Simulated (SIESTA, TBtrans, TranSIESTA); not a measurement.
# Pd(111) with the stacking steps - + - + -: electron transport, part 3 of 3

Which level of theory is enough for the transmission of Pd(111) with the stacking steps - + - + -? The current runs along the third cell vector; the first and last atoms are layers of the leads.

SIESTA 5.4.2, TranSIESTA 5.4.2 and TBtrans 5.4.2; PBE, numerical atomic orbitals (DZP), PseudoDojo norm-conserving files converted to PSML; other levels are named step by step (the session's first sound run).

So far, conductance (G₀): step 4 (transmission at zero bias, case PBE, DZP) 0.843; step 6 (case basis DZ) 0.837; step 8 (case energy shift 0.02 Ry) 0.839. Also open channels of the lead: step 4 1.39; step 8 1.43.

In doubt: a PseudoDojo file used here is known to give poor structures and forces (steps 9, 10, 11, 12, 14, 15), which bears on pressures, cells, forces and phonons.

## (9) Self-consistent junction, 0 V, case basis TZP

This step: PBE, numerical atomic orbitals (TZP), PseudoDojo norm-conserving files converted to PSML; open system by non-equilibrium Green functions (TranSIESTA 5.4.2).

Changed here: basis TZP. A smaller basis is cheaper as a rule and a larger one more complete; the conductance shows what that is worth. The electrode was run again at this level first.

File DEV.fdf:

```
SystemLabel DEV
NumberOfAtoms 18
NumberOfSpecies 1
%block ChemicalSpeciesLabel
  1 46 Pd
%endblock ChemicalSpeciesLabel
LatticeConstant 1.0 Ang
%block LatticeVectors
  2.786001 0.000000 0.000000
  1.393000 2.412747 0.000000
  0.000000 0.000000 40.945681
%endblock LatticeVectors
AtomicCoordinatesFormat Ang
%block AtomicCoordinatesAndAtomicSpecies
  0.000000 0.000000 1.137380 1
  1.393000 0.804249 3.412140 1
  2.786001 1.608498 5.686900 1
  0.000000 0.000000 7.961660 1
  1.393000 0.804249 10.236420 1
  2.786001 1.608498 12.511180 1
  1.393000 0.804249 14.785940 1
  2.786001 1.608498 17.060700 1
  1.393000 0.804249 19.335461 1
  2.786001 1.608498 21.610221 1
  1.393000 0.804249 23.884981 1
  2.786001 1.608498 26.159741 1
  0.000000 0.000000 28.434501 1
  1.393000 0.804249 30.709261 1
  2.786001 1.608498 32.984021 1
  0.000000 0.000000 35.258781 1
  1.393000 0.804249 37.533541 1
  2.786001 1.608498 39.808301 1
%endblock AtomicCoordinatesAndAtomicSpecies
XC.Functional GGA
XC.Authors PBE
PAO.BasisSize TZP
PAO.EnergyShift 0.01 Ry
PAO.SplitNorm 0.15
Mesh.Cutoff 300 Ry
ElectronicTemperature 300 K
Spin non-polarized
MaxSCFIterations 200
SCF.MustConverge true
SCF.DM.Tolerance 0.002
SCF.H.Tolerance 0.03 eV
TS.SCF.DM.Tolerance 0.0001
TS.SCF.H.Tolerance 2.205e-04 Ry
SCF.Mixer.Method Pulay
SCF.Mixer.Weight 0.05
SCF.Mixer.History 10
WriteMullikenPop 1
%block kgrid.MonkhorstPack
  10 0 0 0.0
  0 10 0 0.0
  0 0 2 0.0
%endblock kgrid.MonkhorstPack
%block TS.Elecs
  Left
  Right
%endblock TS.Elecs
%block TS.Elec.Left
  HS ELEC.TSHS
  DM-init bulk
  chemical-potential Left
  semi-inf-direction -A3
  electrode-position 1
  bulk true
  Eta 0.0001 eV
  Out-of-core true
  tbt.Out-of-core false
%endblock TS.Elec.Left
%block TS.Elec.Right
  HS ELEC.TSHS
  DM-init bulk
  chemical-potential Right
  semi-inf-direction +A3
  electrode-position end -1
  bulk true
  Eta 0.0001 eV
  Out-of-core true
  tbt.Out-of-core false
%endblock TS.Elec.Right
%block TS.ChemPots
  Left
  Right
%endblock TS.ChemPots
%block TS.ChemPot.Left
  mu V/2
  contour.eq
    begin
      C-Left
      T-Left
    end
%endblock TS.ChemPot.Left
%block TS.Contour.C-Left
  part circle
  from -110.0 eV + V/2 to -10 kT + V/2
  points 40
  method g-legendre
%endblock TS.Contour.C-Left
%block TS.Contour.T-Left
  part tail
  from prev to inf
  points 10
  method g-fermi
%endblock TS.Contour.T-Left
%block TS.ChemPot.Right
  mu -V/2
  contour.eq
    begin
      C-Right
      T-Right
    end
%endblock TS.ChemPot.Right
%block TS.Contour.C-Right
  part circle
  from -110.0 eV - V/2 to -10 kT - V/2
  points 40
  method g-legendre
%endblock TS.Contour.C-Right
%block TS.Contour.T-Right
  part tail
  from prev to inf
  points 10
  method g-fermi
%endblock TS.Contour.T-Right
TS.Elecs.Neglect.Principal true
TS.Contours.Eq.Pole 2.5 eV
%block TS.Contours.nEq
  neq
%endblock TS.Contours.nEq
%block TS.Contour.nEq.neq
  part line
  from -|V|/2 - 5 kT to |V|/2 + 5 kT
  delta 0.02 eV
  method mid-rule
%endblock TS.Contour.nEq.neq
Diag.ParallelOverK true
SaveElectrostaticPotential true
DM.UseSaveDM true
SolutionMethod transiesta
TS.Voltage 0 eV
TS.SCF.dQ.Converge false
TS.Contours.nEq.Eta 0.005 eV
```

The run is started by

```sh
$ OMP_NUM_THREADS=1 mpirun -n 4 siesta DEV.fdf > tzp.scf0.out
```

The log of the run:

```text
[...]
initatomlists: Number of atoms, orbitals, and projectors:     18   450   324
siesta: k-grid: Number of k-points = 116
ts: Voltage                                         =    0.0000 Volts
Attempting to read DM, EDM from TSDE file... Failed...
Attempting to read DM from file... Failed...
InitMesh: MESH = 30 x 30 x 432 = 388800
[...]
iscf     Eharris(eV)        E_KS(eV)     FreeEng(eV)     dDmax    Ef(eV) dHmax(eV)
[...]
ts-scf:   29   -73956.063961   -73956.057803   -73956.057803  0.000143 -5.831289  0.017679
[...]
ts-scf:   31   -73956.040714   -73956.042643   -73956.042643  0.000024 -5.831289  0.004046
ts-q:   215.571    53.573     0.429    53.573     0.428  0.352E-03
ts-scf:   32   -73956.039338   -73956.040986   -73956.040986  0.000031 -5.831289  0.002900
[...]
SCF Convergence by DM+H criterion
max |DM_out - DM_in|         :     0.0000310083
max |H_out - H_in|      (eV) :     0.0029001385
     Q(TS) - Q(dev)          :     0.0003518345
SCF cycle converged after 32 iterations
Total charge                  [Q]  :    324.00035
Excess charge                [dQ]  :  3.51835E-04
siesta:         Total =  -66346.211172
siesta:         Fermi =      -5.831289
Job completed
```

The job ended after 12 min (4 MPI ranks of Arm Neoverse V2, shared host; peak memory 1.2 GiB).

The open region is not held to a fixed charge; it ends 3.5e-4 electron over neutrality, which is small.

## (10) T(E) at 0 V, case basis TZP

This step: PBE, numerical atomic orbitals (TZP), PseudoDojo norm-conserving files converted to PSML; open system by non-equilibrium Green functions (TBtrans 5.4.2).

File TBT.fdf:

```
TS.Voltage 0 eV
%block TBT.k
  18 0 0 0.0
  0 18 0 0.0
  0 0 1 0.0
%endblock TBT.k
%block TBT.Contour.line
  from -1.02 eV to 1.02 eV
  delta 0.04 eV
  method mid-rule
%endblock TBT.Contour.line
TBT.T.Bulk true
TBT.DOS.Gf true
TBT.T.Eig 0
TBT.Elecs.Eta 0.0001 eV
%include DEV.fdf
```

The run is started by

```sh
$ OMP_NUM_THREADS=1 mpirun -n 4 tbtrans TBT.fdf > tzp.tbt0.out
```

The log of the run:

```text
[set-up: chosen lines alone; mixer, timer, moment and ruler lines and repeats of a warning are left out throughout]
                           *  WELCOME TO TBtrans  *
reinit: Reading from file TBT.fdf
reinit: System Label: DEV
tbt: Number of transport k-points = 164
tbt: Electronic temperature (reference)             =  300.0000 K
tbt: No applied bias
tbt:           >> Electrodes <<
tbt: >> Left
tbt:   Chemical shift                               =    0.000000 eV
tbt:   Electronic temperature                       =  300.000000 K
[...]
tbt:   Electronic temperature                       =  300.000000 K
tbt:   Electrode self-energy imaginary Eta          =  0.1000E-03 eV
ts:              >> TBtrans contour <<
 Left principal cell is perfect!
 Right principal cell is perfect!
Region (12): [A]-device
  [ 4 -- 15 ]
  [ 1 -- 3 ]
  [ 4 -- 6 ]
  [ 16 -- 18 ]
  [ 13 -- 15 ]
Region (5): [TRI] device region
tbt: [memory] sum of electrode and sparse: 12.298 MB
tbt: Estimated file size of DEV.TBT.nc: 14.464 MB
[...]
Currents (ensure entire Fermi function window):
Left -> Right, V [V] / I [A]:  0.00000     V /  0.00000     A
Left -> Right, V [V] / P [W]:  0.00000     V /  0.00000     W
```

Wall time 1.9 min (4 MPI ranks); peak memory 0.22 GiB.

One spin. The transmission by energy, zero at the Fermi level:

| energy (eV) | transmission |
| --- | --- |
| -1.000 | 1.29 |
| -0.920 | 1.28 |
| -0.800 | 1.32 |
| -0.720 | 1.42 |
| -0.600 | 1.35 |
| -0.520 | 1.32 |
| -0.440 | 1.45 |
| -0.320 | 1.32 |
| -0.240 | 1.30 |
| -0.160 | 1.25 |
| -0.040 | 0.929 |
| 0.000 | 0.844 |
| 0.040 | 0.758 |
| 0.160 | 0.500 |
| 0.240 | 0.402 |
| 0.320 | 0.397 |
| 0.440 | 0.465 |
| 0.520 | 0.504 |
| 0.600 | 0.510 |
| 0.720 | 0.518 |
| 0.800 | 0.518 |
| 0.920 | 0.520 |
| 1.000 | 0.522 |

The conductance is 0.843 G0, within 0.5 % of that of the case PBE, DZP. Per area that is a resistance of 0.00103 Ω µm², or 0.402 fΩ m² once the contact resistance of the lead's 1.383 channels (thermal mean) is taken off.

## (11) The junction at zero bias, case basis SZP

This step: PBE, numerical atomic orbitals (SZP), PseudoDojo norm-conserving files converted to PSML; open system by non-equilibrium Green functions (TranSIESTA 5.4.2).

Changed here: basis SZP. A smaller basis is cheaper as a rule and a larger one more complete; the conductance shows what that is worth. The electrode was run again at this level first.

Changes to DEV.fdf since step 9:

```diff
@@ -35,3 +35,3 @@
 XC.Authors PBE
-PAO.BasisSize TZP
+PAO.BasisSize SZP
 PAO.EnergyShift 0.01 Ry
```

The run is started by

```sh
$ OMP_NUM_THREADS=1 mpirun -n 4 siesta DEV.fdf > szp.scf0.out
```

The log of the run:

```text
[...]
initatomlists: Number of atoms, orbitals, and projectors:     18   234   324
siesta: k-grid: Number of k-points = 116
ts: Voltage                                         =    0.0000 Volts
Attempting to read DM, EDM from TSDE file... Failed...
Attempting to read DM from file... Failed...
InitMesh: MESH = 30 x 30 x 432 = 388800
[...]
iscf     Eharris(eV)        E_KS(eV)     FreeEng(eV)     dDmax    Ef(eV) dHmax(eV)
[...]
ts-scf:   19   -73898.515197   -73898.515330   -73898.515330  0.000005 -6.392587  0.003475
[...]
ts-scf:   21   -73898.514632   -73898.515003   -73898.515003  0.000005 -6.392587  0.003073
ts-q:   215.736    53.737     0.264    53.737     0.264  0.145E-03
ts-scf:   22   -73898.514304   -73898.514668   -73898.514668  0.000006 -6.392587  0.000617
[...]
SCF Convergence by DM+H criterion
max |DM_out - DM_in|         :     0.0000061484
max |H_out - H_in|      (eV) :     0.0006165913
     Q(TS) - Q(dev)          :     0.0001452545
SCF cycle converged after 22 iterations
Total charge                  [Q]  :    324.00015
Excess charge                [dQ]  :  1.45255E-04
siesta:         Total =  -66339.533536
siesta:         Fermi =      -6.392587
Job completed
```

Wall time 2.6 min (4 MPI ranks); peak memory 0.94 GiB.

The open region is not held to a fixed charge; it ends 1.5e-4 electron over neutrality, which is small.

## (12) Transmission at zero bias, case basis SZP

This step: PBE, numerical atomic orbitals (SZP), PseudoDojo norm-conserving files converted to PSML; open system by non-equilibrium Green functions (TBtrans 5.4.2).

TBT.fdf is that of step 10.

The run is started by

```sh
$ OMP_NUM_THREADS=1 mpirun -n 4 tbtrans TBT.fdf > szp.tbt0.out
```

The log of the run:

```text
[set-up: chosen lines alone; mixer, timer, moment and ruler lines and repeats of a warning are left out throughout]
                           *  WELCOME TO TBtrans  *
reinit: Reading from file TBT.fdf
reinit: System Label: DEV
tbt: Number of transport k-points = 164
tbt: Electronic temperature (reference)             =  300.0000 K
tbt: No applied bias
tbt:           >> Electrodes <<
tbt: >> Left
tbt:   Chemical shift                               =    0.000000 eV
tbt:   Electronic temperature                       =  300.000000 K
[...]
tbt:   Electronic temperature                       =  300.000000 K
tbt:   Electrode self-energy imaginary Eta          =  0.1000E-03 eV
ts:              >> TBtrans contour <<
 Left principal cell is perfect!
 Right principal cell is perfect!
Region (12): [A]-device
  [ 4 -- 15 ]
  [ 1 -- 3 ]
  [ 4 -- 6 ]
  [ 16 -- 18 ]
  [ 13 -- 15 ]
Region (5): [TRI] device region
tbt: [memory] sum of electrode and sparse: 4.100 MB
tbt: Estimated file size of DEV.TBT.nc: 7.571 MB
[...]
Currents (ensure entire Fermi function window):
Left -> Right, V [V] / I [A]:  0.00000     V /  0.00000     A
Left -> Right, V [V] / P [W]:  0.00000     V /  0.00000     W
```

Wall time 22 s (4 MPI ranks); peak memory 0.2 GiB.

One spin. Table of transmission by energy, zero at the Fermi level:

energy (eV), transmission and a bar from the least value:
```
   -1.000       1.42 ############################
   -0.920       1.35 ###########################
   -0.880       1.32 ##########################
   -0.800       1.28 #########################
   -0.720       1.44 #############################
   -0.680       1.47 ##############################
   -0.640       1.36 ###########################
   -0.600       1.29 #########################
   -0.520       1.33 ##########################
   -0.440       1.41 ############################
   -0.360       1.41 ############################
   -0.320       1.35 ###########################
   -0.240       1.25 ########################
   -0.160       1.23 #######################
   -0.120       1.02 #################
   -0.040       0.91 ##############
    0.000       0.79 ###########
    0.040       0.75 ##########
    0.120       0.56 #####
    0.160       0.45 ##
    0.240       0.39 
    0.320       0.39 
    0.360       0.39 
    0.440       0.40 
    0.520       0.46 ##
    0.600       0.50 ###
    0.640       0.50 ###
    0.720       0.51 ###
    0.800       0.52 ###
    0.880       0.52 ####
    0.920       0.52 ####
    1.000       0.52 ###
```

The conductance is 0.808 G0, 4.3 % under that of the case PBE, DZP. Per area that is a resistance of 0.00107 Ω µm², or 0.433 fΩ m² once the contact resistance of the lead's 1.354 channels (thermal mean) is taken off.

## (13) Levels compared

This step: transmission of one junction over levels of basis, functional and code, with cost (SIESTA post-processed).

The levels are set side by side. They share one geometry, unless a row names other leads, so they differ by the settings that each row names.

Times from shared hosts. Ladder, by row:

| level | program | T at E_F, sum over listed spins | conductance (G0) | r.m.s. of T(E) from the first row | core-minutes, all zero-bias steps |
| --- | --- | --- | --- | --- | --- |
| PBE, DZP | TBtrans | 0.8449 | 0.8435 | 0 | 35.23 |
| basis DZ | TBtrans | 0.8452 | 0.8372 | 0.06961 | 12.9 |
| energy shift 0.02 Ry | TBtrans | 0.8222 | 0.8386 | 0.01597 | 34.18 |
| basis TZP | TBtrans | 0.8441 | 0.843 | 0.00458 | 58.51 |
| basis SZP | TBtrans | 0.789 | 0.8075 | 0.04378 | 12.04 |

1e-10 stands for smaller values and for energies where a level's lead has no channel. Table of transmission by energy, zero at the Fermi level:

| energy (eV) | PBE, DZP | basis DZ | energy shift 0.02 Ry | basis TZP | basis SZP |
| --- | --- | --- | --- | --- | --- |
| -1.000 | 1.30 | 1.45 | 1.30 | 1.29 | 1.42 |
| -0.920 | 1.28 | 1.44 | 1.28 | 1.28 | 1.35 |
| -0.800 | 1.32 | 1.45 | 1.31 | 1.32 | 1.28 |
| -0.720 | 1.43 | 1.53 | 1.40 | 1.42 | 1.44 |
| -0.600 | 1.35 | 1.49 | 1.34 | 1.35 | 1.29 |
| -0.520 | 1.32 | 1.42 | 1.31 | 1.32 | 1.33 |
| -0.440 | 1.46 | 1.49 | 1.43 | 1.45 | 1.41 |
| -0.400 | 1.44 | 1.49 | 1.44 | 1.44 | 1.40 |
| -0.320 | 1.32 | 1.41 | 1.34 | 1.32 | 1.35 |
| -0.200 | 1.33 | 1.37 | 1.36 | 1.32 | 1.28 |
| -0.120 | 1.05 | 1.02 | 1.06 | 1.05 | 1.02 |
| 0.000 | 0.845 | 0.845 | 0.822 | 0.844 | 0.789 |
| 0.120 | 0.592 | 0.554 | 0.598 | 0.594 | 0.559 |
| 0.200 | 0.423 | 0.415 | 0.425 | 0.424 | 0.406 |
| 0.320 | 0.397 | 0.396 | 0.400 | 0.397 | 0.394 |
| 0.400 | 0.452 | 0.479 | 0.479 | 0.456 | 0.395 |
| 0.480 | 0.469 | 0.483 | 0.500 | 0.471 | 0.441 |
| 0.600 | 0.509 | 0.506 | 0.512 | 0.510 | 0.505 |
| 0.720 | 0.518 | 0.521 | 0.518 | 0.518 | 0.507 |
| 0.800 | 0.518 | 0.520 | 0.519 | 0.518 | 0.517 |
| 0.880 | 0.519 | 0.519 | 0.521 | 0.519 | 0.521 |
| 1.000 | 0.522 | 0.520 | 0.524 | 0.522 | 0.520 |

## (14) Self-consistent junction, 0 V: scf_mesh = [5, 5, 2]

This step: PBE, numerical atomic orbitals (DZP), PseudoDojo norm-conserving files converted to PSML; open system by non-equilibrium Green functions (TranSIESTA 5.4.2).

Changed here: SCF mesh 5×5×2. A coarser mesh for the density is cheaper.

Changes to DEV.fdf since step 11:

```diff
@@ -35,3 +35,3 @@
 XC.Authors PBE
-PAO.BasisSize SZP
+PAO.BasisSize DZP
 PAO.EnergyShift 0.01 Ry
@@ -52,4 +52,4 @@
 %block kgrid.MonkhorstPack
-  10 0 0 0.0
-  0 10 0 0.0
+  5 0 0 0.0
+  0 5 0 0.0
   0 0 2 0.0
```

The run is started by

```sh
$ OMP_NUM_THREADS=1 mpirun -n 4 siesta DEV.fdf > dzp.v0.scf0.out
```

The log of the run:

```text
[...]
initatomlists: Number of atoms, orbitals, and projectors:     18   342   324
siesta: k-grid: Number of k-points = 28
ts: Voltage                                         =    0.0000 Volts
Attempting to read DM, EDM from TSDE file... Failed...
Attempting to read DM from file... Failed...
InitMesh: MESH = 30 x 30 x 432 = 388800
[...]
iscf     Eharris(eV)        E_KS(eV)     FreeEng(eV)     dDmax    Ef(eV) dHmax(eV)
[...]
ts-scf:   43   -73956.219758   -73956.211303   -73956.211303  0.000172 -5.781366  0.003623
[...]
ts-scf:   45   -73956.217303   -73956.212842   -73956.212842  0.000143 -5.781366  0.004182
ts-q:   215.568    53.568     0.434    53.568     0.433  0.173E-02
ts-scf:   46   -73956.210369   -73956.211612   -73956.211612  0.000043 -5.781366  0.002390
[...]
SCF Convergence by DM+H criterion
max |DM_out - DM_in|         :     0.0000430029
max |H_out - H_in|      (eV) :     0.0023902821
     Q(TS) - Q(dev)          :     0.0017335454
SCF cycle converged after 46 iterations
Total charge                  [Q]  :    324.00173
Excess charge                [dQ]  :  1.73355E-03
siesta:         Total =  -66344.182211
siesta:         Fermi =      -5.781366
Job completed
```

The job ended after 3.5 min (4 MPI ranks; peak memory 1.1 GiB).

The open region is not held to a fixed charge; it ends 0.0017 electron over neutrality, which is small.

## (15) T(E) at 0 V: scf_mesh = [5, 5, 2]

This step: PBE, numerical atomic orbitals (DZP), PseudoDojo norm-conserving files converted to PSML; open system by non-equilibrium Green functions (TBtrans 5.4.2).

TBT.fdf is that of step 12.

The run is started by

```sh
$ OMP_NUM_THREADS=1 mpirun -n 4 tbtrans TBT.fdf > dzp.v0.tbt0.out
```

The log of the run:

```text
[set-up: chosen lines alone; mixer, timer, moment and ruler lines and repeats of a warning are left out throughout]
                           *  WELCOME TO TBtrans  *
reinit: Reading from file TBT.fdf
reinit: System Label: DEV
tbt: Number of transport k-points = 164
tbt: Electronic temperature (reference)             =  300.0000 K
tbt: No applied bias
tbt:           >> Electrodes <<
tbt: >> Left
tbt:   Chemical shift                               =    0.000000 eV
tbt:   Electronic temperature                       =  300.000000 K
[...]
tbt:   Electronic temperature                       =  300.000000 K
tbt:   Electrode self-energy imaginary Eta          =  0.1000E-03 eV
ts:              >> TBtrans contour <<
 Left principal cell is perfect!
 Right principal cell is perfect!
Region (12): [A]-device
  [ 4 -- 15 ]
  [ 1 -- 3 ]
  [ 4 -- 6 ]
  [ 16 -- 18 ]
  [ 13 -- 15 ]
Region (5): [TRI] device region
tbt: [memory] sum of electrode and sparse: 6.762 MB
tbt: Estimated file size of DEV.TBT.nc: 11.018 MB
[...]
Currents (ensure entire Fermi function window):
Left -> Right, V [V] / I [A]:  0.00000     V /  0.00000     A
Left -> Right, V [V] / P [W]:  0.00000     V /  0.00000     W
```

It took 55 s on 4 MPI ranks; peak memory 0.21 GiB.

One spin. Transmission against energy, zero at the Fermi level:

| energy (eV) | transmission |
| --- | --- |
| -1.000 | 1.30 |
| -0.920 | 1.24 |
| -0.800 | 1.29 |
| -0.720 | 1.40 |
| -0.680 | 1.42 |
| -0.600 | 1.33 |
| -0.520 | 1.31 |
| -0.440 | 1.43 |
| -0.400 | 1.43 |
| -0.320 | 1.28 |
| -0.240 | 1.27 |
| -0.160 | 1.27 |
| -0.040 | 0.941 |
| 0.000 | 0.873 |
| 0.040 | 0.751 |
| 0.160 | 0.552 |
| 0.240 | 0.408 |
| 0.320 | 0.396 |
| 0.440 | 0.486 |
| 0.520 | 0.507 |
| 0.600 | 0.509 |
| 0.720 | 0.518 |
| 0.800 | 0.518 |
| 0.920 | 0.520 |
| 1.000 | 0.522 |

The conductance is 0.860 G0, 1.9 % over that of the case PBE, DZP. Per area that is a resistance of 0.00101 Ω µm², or 0.405 fΩ m² once the contact resistance of the lead's 1.437 channels (thermal mean) is taken off.

## (16) What came out

```json
{
 "conductance, PBE, DZP": "0.843 G₀",
 "conductance, basis DZ": "0.837 G₀",
 "conductance, energy shift 0.02 Ry": "0.839 G₀",
 "conductance, basis TZP": "0.843 G₀",
 "conductance, basis SZP": "0.808 G₀",
 "conductance, SCF mesh 5×5×2, no harm here": "0.860 G₀"
}
```

**Reading.** The conductance is 0.843 G0 by PBE, DZP and spans 0.808 (basis SZP) to 0.843 G0 (PBE, DZP) over the 5 levels of the ladder counted here; side tests aren't counted. So the choice hardly matters here. In the case PBE, DZP the junction passes 61 % of what the lead's channels allow. Among rungs that give a conductance the cost spans 12 to 59 core-minutes on shared hosts, where costs within about 30 % count as alike and the number of cycles enters too; among the ladder's rungs the cheapest within 10 % of the conductance by PBE, DZP is basis SZP or basis DZ, a match at the Fermi level that need not hold over the whole curve. The geometry stands as built, unrelaxed. The transverse mesh and the energy step were not refined, so the conductance is not shown to be converged. TranSIESTA warns that the electrodes have fewer than the 20 k-points along the current that it recommends. Of the session's 19 records, 5 are not shown: repeated electrode runs and relaxations, cycles of the same form as earlier ones, some side tests of settings, or summaries that rest on unsound runs.

[Logs are printed without paths, hosts, clocks, repeated set-up lines and the standing remarks that a program may print on its own settings, such as how far it seeks lower states.]

[Hosts, paths, dates, database ids (printed as entryN), source tags and the programs' standing remarks are cut or masked in the printed files.]

[The hand estimate by Mott's formula is printed only where it lies within 25 % of the full integral.]
